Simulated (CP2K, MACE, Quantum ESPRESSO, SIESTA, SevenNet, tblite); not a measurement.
**Beta-cristobalite SiO2 on Si(001), 8 planes of Si in the oxide (100 atoms): one interaction energy, many methods**

How much energy holds the two parts of beta-cristobalite SiO2 on Si(001), 8 planes of Si in the oxide (100 atoms) together at one geometry, and how far do cheaper bases, tight binding and learned potentials lie from plane waves?

Results are calculated, not measured.

### 1. Set-up

The cell holds 100 atoms (48 Si, 36 O and 16 H), with edges of 7.73, 7.73 and 39.36 Å. Recipe: Eight planes of Si(001) in a cell of 7.73 Å, with 8 Si planes of ideal beta-cristobalite stretched to that cell (and shortened by 10 % along the normal); half of the surface Si bond to the oxide by two O, the other half take two H; H on the bottom face and on the outer O; displaced by a Gaussian of 0.06 Å, 15 Å of vacuum, lowest layers held. Relaxed with the MACE-MP-0b2 potential. The H of the bottom face were then freed and relaxed too. Lattice constants are starting values near those of PBE. Regions: Si, 44 atoms; SiO2, 56 atoms.

### 2. The reference input

Quantum ESPRESSO 7.5: Kohn-Sham DFT, PBE+D3(BJ), SSSP efficiency 1.3.0 pseudopotentials, plane waves. Its input, pw.in, for the unchanged cell:

```
&control
  calculation = 'scf'
  pseudo_dir = './pseudo'
  outdir = './tmp'
  disk_io = 'none'
  tprnfor = .true.
/
&system
  ibrav = 0
  nat = 100
  ntyp = 3
  ecutwfc = 60
  ecutrho = 480
  nosym = .true.
  occupations = 'smearing'
  smearing = 'fd'
  degauss = 0.003675
  vdw_corr = 'dft-d3'
  dftd3_version = 4
  dftd3_threebody = .false.
/
&electrons
  conv_thr = 5.0e-07
  electron_maxstep = 100
  mixing_beta = 0.4
  mixing_mode = 'local-TF'
  diagonalization = 'david'
/
ATOMIC_SPECIES
Si 28.085 Si.upf
O 15.999 O.upf
H 1.008 H.upf
CELL_PARAMETERS angstrom
7.73433 -0.00000 0.00000
-0.00000 7.73433 0.00000
0.00000 0.00000 39.36266
ATOMIC_POSITIONS crystal
Si 0.00071 0.00847 0.18677
Si 0.23925 0.98218 0.22815
Si 0.24258 0.24419 0.26044
Si 0.49123 0.24870 0.29505
[... 94 atom lines left out ...]
H 0.19315 0.55010 0.82841
H 0.88313 0.86230 0.85388
K_POINTS gamma
```

```console
$ OMP_NUM_THREADS=1 mpirun -np 4 pw.x -in pw.in > output.txt
```

The job ended after 12 min (4 MPI ranks of Arm Neoverse V2, shared host; peak memory 9.2 GiB).

It converged with an r.m.s. force component of 0.28 eV/Å.

### 3. Programs and settings

Every level solves the same cells as single points, and levels with atom-centred bases add cells with ghost atoms. CPU time is summed over a level's finished runs, on a host shared with the other runs, so it is rough; the force column is the median over cells of the r.m.s. difference of force components from the reference.

```
                       level                      basis or training data  k-points  runs finished  CPU time  peak memory (GiB)  force difference (meV/Å)
              QE, PBE+D3(BJ)     plane waves, SSSP efficiency, 60/480 Ry         Γ         7 of 7     5.3 h                9.2                 reference
CP2K double zeta, PBE+D3(BJ)  DZVP-MOLOPT-SR, GTH-PBE potentials, 600 Ry         Γ         9 of 9         -                  -                        53
    CP2K double zeta, PBE+D4  DZVP-MOLOPT-SR, GTH-PBE potentials, 600 Ry         Γ         9 of 9         -                  -                        57
             tblite GFN1-xTB  tight binding with its own dispersion term         Γ         4 of 7         -                  -                       431
           MACE MP-0b2 small          trained on PBE(+U) plane-wave data         -         7 of 7         -                  -                       227
                  SevenNet 0          trained on PBE(+U) plane-wave data         -         7 of 7         -                  -                       185
```

Runs without a converged result: tblite GFN1-xTB, 3 single points (not converged). A level enters a table below only where it finished every cell that the table needs.

The reference's own r.m.s. force component runs from 219 to 965 meV/Å over these cells.

### 4. Interaction energy

Whole cell less its two parts, each frozen at its place in the whole and solved in the same cell at the same level, so that each level's energy zero cancels. The face is 59.82 Å²; the nearest atoms of the two parts stand 1.68 Å apart. Counterpoise: each part solved again with the other's basis functions left in place, without its atoms.

```tsv
level	interaction (eV)	per area (meV/Å²)	with counterpoise (meV/Å²)	pairwise dispersion term (meV/Å²)	the rest (meV/Å²)	net force on the upper part, outwards (eV/Å)
QE, PBE+D3(BJ)	-16.545	-276.6	-	-15.9	-260.7	-1.50
CP2K double zeta, PBE+D3(BJ)	-16.292	-272.3	-268.2	-15.7	-256.7	-0.85
CP2K double zeta, PBE+D4	-16.440	-274.8	-270.7	-18.2	-256.7	-0.92
MACE MP-0b2 small	-13.593	-227.2	-	-	-	0.22
SevenNet 0	-15.534	-259.7	-	-	-	-1.52
```

The rest is the uncorrected interaction less the dispersion term. Worked for the reference: -28189.5612 eV for the whole, less -5152.3417 and -23020.6741 eV for the parts, leaves -16.5454 eV; over 59.82 Å² that is -276.6 meV/Å², or -4.43 J/m².

### 5. Moving the upper part

The upper part is moved rigidly along the normal; energies are in meV/Å², less that of the unmoved cell at the same level, with no counterpoise.

```tsv
level	-0.3 Å	+0.4 Å	+1.2 Å	+3 Å
QE, PBE+D3(BJ)	32.09	53.81	198.45	255.61
CP2K double zeta, PBE+D3(BJ)	33.33	52.06	194.31	250.96
CP2K double zeta, PBE+D4	33.24	53.06	196.82	254.06
MACE MP-0b2 small	35.40	42.60	162.06	223.71
SevenNet 0	23.79	44.08	192.90	254.34
```

### 6. Gaps

Highest filled to lowest empty Kohn-Sham level on the runs' k-points, in eV; a dash marks partly filled levels or a spacing under 0.15 eV.

```tsv
level	whole	lower part	upper part
QE, PBE+D3(BJ)	0.60	0.97	-
CP2K double zeta, PBE+D3(BJ)	0.63	1.01	-
CP2K double zeta, PBE+D4	0.63	1.01	-
```

### 7. Findings

With plane waves (PBE+D3(BJ)) the parts bind by 276.6 meV/Å² at this geometry: the dispersion term gives -15.9 and the rest -260.7 meV/Å². The reference's net force on the upper part is 1.5 eV/Å towards the lower one, so its minimum lies at another spacing. CP2K double zeta, PBE+D3(BJ) gives -272.3 meV/Å²; counterpoise takes 4.2 off the binding and leaves -268.2, farther from the reference.

CP2K double zeta, PBE+D3(BJ) shares the reference's dispersion term within 1 meV/Å², so agreement with it tests only the rest. The net force on the upper part has the other sign in MACE MP-0b2 small. Other functionals: CP2K double zeta, PBE+D4 -274.8 (-270.7 with counterpoise) meV/Å², to be set against -272.3 (-268.2 with counterpoise) for PBE+D3(BJ) in the same program and basis. The learned potentials give -227.2 (MACE MP-0b2 small) and -259.7 (SevenNet 0) meV/Å². They carry no dispersion term, so the fair yardstick is the reference without it, -260.7 meV/Å². MACE MP-0b2 small lies over 10 meV/Å² from it. Among the positions run, the reference is lowest at the unmoved cell, and so are the 4 other levels that ran the same positions. The gap of the whole cell runs from 0.60 to 0.63 eV over the DFT levels.

Caveats: The parts are frozen, so their deformation isn't counted. Without counterpoise, atom-centred bases tend to overbind, since each part borrows the other's functions; counterpoise can overcorrect a small basis. The parts also feel their periodic images across the vacuum, and no dipole correction is made. No level relaxed the geometry, so these aren't equilibrium binding energies. The reference samples only Γ, in a cell whose shortest periodic width is 8 Å. The reference isn't exact: its cutoffs and mesh weren't converged further here. The learned potentials mimic data converged in k, so the sampling error of the reference's coarse mesh counts against them here, while programs on the same mesh share it. Where levels are smeared, the DFT runs use Fermi–Dirac occupations at 580 K (0.05 eV), and energies are free energies.

[Logs are printed without paths, hosts, clocks, repeated set-up lines and the standing remarks that a program may print on its own settings, such as how far it seeks lower states.]

[Hosts, paths, dates, database ids (printed as entryN), source tags and the programs' standing remarks are cut or masked in the printed files.]
